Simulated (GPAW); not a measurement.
## N2 in line between two Ta chains: current against bias, fitted and tested on a withheld row

System: N2 in line between two Ta chains, 14 Ta and 2 N in the cell. Cell as run: a = 9.000, b = 9.000, c = 35.783 Å, angles 90.0, 90.0, 90.0°, 16 atoms. From the study “N2 in line between two Ta chains: transmission at several levels”.

Method: GPAW LCAO, PAW setups; Landauer transmission from Green's functions with principal layers (ASE), zero bias; GPAW LCAO, PAW setups; Landauer transmission from Green's functions with principal layers (ASE), zero bias (GPAW 26.7.0). Settings shared by all rows: DZP basis, PBE, grid spacing 0.18 Å, smearing width 0.1 eV, energies (-2, 2, 0.05) eV, broadening 0.0001 eV, 1×1×2 SCF mesh, 10 k-points along the leads, period 12 Å, temperature 500 K. The geometry was built from estimated bond lengths and not relaxed, so the numbers describe this model structure. The run had no spin polarisation, so a magnetic state, which chains and small molecules with open shells often have, wasn't tested. Spin-orbit coupling is left out, which matters for the heavy atoms here. The currents use the zero-bias T(E) throughout, which holds only while the bias is small against the distance to the nearest feature.

Current through one cell, from the zero-bias transmission. not self-consistent under bias; the bias window is split evenly.

The table, with one value held back:

| bias (V) | current (μA) |
| --- | --- |
| 0.1 | 14.8 |
| 0.2 | 29.6 |
| 0.5 | 74.0 |
| 1 | ? |
| 1.5 | 223.7 |
| 2 | 299.1 |

**Question.** Fit the rows given and predict the current at bias = 1 V.

**Law.** With a transmission fixed at zero bias and a window split evenly, the current is odd in the bias: the first term is the conductance and the next ones follow the change of the transmission across the window. In symbols, I = c1 V + c3 V³ + c5 V⁵, with current in μA.

**Fit.** Least squares on 5 rows gives c1 = 147.845, c3 = 0.75965 and c5 = -0.083373.

```csv
bias (V),computed,fit,computed − fit
0.1,14.8,14.79,0.01
0.2,29.6,29.58,0.02
0.5,74.0,74.01,-0.01
1.5,223.7,223.70,0.00
2,299.1,299.10,0.00
```

In this fit the linear term is a conductance of 1.91 G₀ (G₀ = 77.48 μS).

**Prediction.** At bias = 1 V the law predicts 148.52 μA. The computed value is 148.6 μA, 0.08 above the prediction (0.1 % of it). The row lies between fitted rows, so this is an interpolation. The miss is 5.4 times the rms residual of the fit, 0.01.

Run time: 4.4 min on 1 thread of Arm Neoverse V1, shared host (GPAW, transmission, PBE, LCAO, Ta7N, 16 atoms, k-mesh 1×1×2, basis dzp, transverse mesh 1×1).

[Logs are printed without paths, hosts, clocks, repeated set-up lines and the standing remarks that a program may print on its own settings, such as how far it seeks lower states.]

[Hosts, paths, dates, database ids (printed as entryN), source tags and the programs' standing remarks are cut or masked in the printed files.]
